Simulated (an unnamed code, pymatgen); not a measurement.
# Indexing a powder pattern

Radiation: Cu Kα (mean) X-rays, λ = 1.54184 Å. One phase. Its formula is BaTi3Ni. Its calculated density is 4.88 g/cm³.

The pattern is calculated, not measured: kinematic powder X-ray diffraction, neutral independent atoms without anomalous dispersion, Lorentz-polarisation factor of an unpolarised beam without monochromator (pymatgen; isotropic B of 0.54 Å² (Ba), 0.58 Å² (Ni) and 0.77 Å² (Ti)). Listed are lines of intensity 1 or more between 0° and 65°.

2θ in degrees (relative intensity): 15.327 (1.2), 21.314 (30), 28.239 (16), 30.631 (100), 30.937 (15), 32.283 (76), 40.362 (51), 42.378 (1.8), 44.094 (10), 46.087 (8.2), 47.164 (1.5), 51.506 (41), 51.705 (13), 55.883 (33), 58.403 (15), 61.303 (7.2), 62.900 (1.7), 63.777 (2.3), 64.473 (3.1)

Find the lattice, the cell and the symmetry.

A cell with tetragonal axes accounts for every line: 1/d² = (h² + k²)/a² + l²/c². Least squares over the listed lines gives 1/a² = 0.050064 and 1/c² = 0.007481 Å⁻².

```
2θ (°)  1/d² obs  hkl  1/d² calc
15.327   0.02992  002    0.02992
21.314   0.05754  101    0.05754
28.239   0.10013  110    0.10013
30.631   0.11739  103    0.11739
30.937   0.11969  004    0.11969
32.283   0.13005  112    0.13005
40.362   0.20026  200    0.20026
42.378   0.21982  114    0.21982
44.094   0.23708  105    0.23708
46.087   0.25780  211    0.25780
47.164   0.26930  006    0.26930
51.506   0.31765  213    0.31764
51.705   0.31994  204    0.31994
55.883   0.36943  116    0.36943
58.403   0.40051  220    0.40051
61.303   0.43733  215    0.43733
62.900   0.45805  301    0.45805
63.777   0.46956  206    0.46955
64.473   0.47875  008    0.47876
```

Cell: a = 4.4693 Å, c = 11.5620 Å; volume 230.9 Å³.

All indices obey h+k+l=2n, so the lattice is body-centred (I). The space group sets no further condition on zones or rows. Absences alone leave I4, I-4, I4/m, I422, I4mm, I-4m2, I-42m and I4/mmm; intensities must choose among them.

Z = ρV/(1.6605 M) = 4.88 × 230.9/(1.6605 × 339.62) = 2.00, so Z = 2.

The pattern was computed from this structure, BaTi3Ni, I-4m2 (no. 119):

```csv
site,atom,x,y,z
2a,Ba,0,0,0
2d,Ni,1/2,0,1/4
2c,Ti,0,1/2,1/4
4e,Ti,0,0,0.3456
```

The structure is made up (other elements in a known structure type) and was relaxed with DFT (PBE) in that symmetry; it need not be stable.

Measured cost of the runs behind these results (BaTi3Ni), all on 4 threads of Arm Neoverse V2, shared host:

| program | run | level | atoms | k-mesh | cutoff | wall time |
| --- | --- | --- | --- | --- | --- | --- |
| pymatgen | X-ray powder pattern | – | – | – | – | 1.2 s |
| unnamed code | cell relaxation | PBE, spin-polarised | 5 | 8×8×8 | 420 eV | 2.9 min |

[Logs are printed without paths, hosts, clocks, repeated set-up lines and the standing remarks that a program may print on its own settings, such as how far it seeks lower states.]

[A formula made up here can match a known compound.]
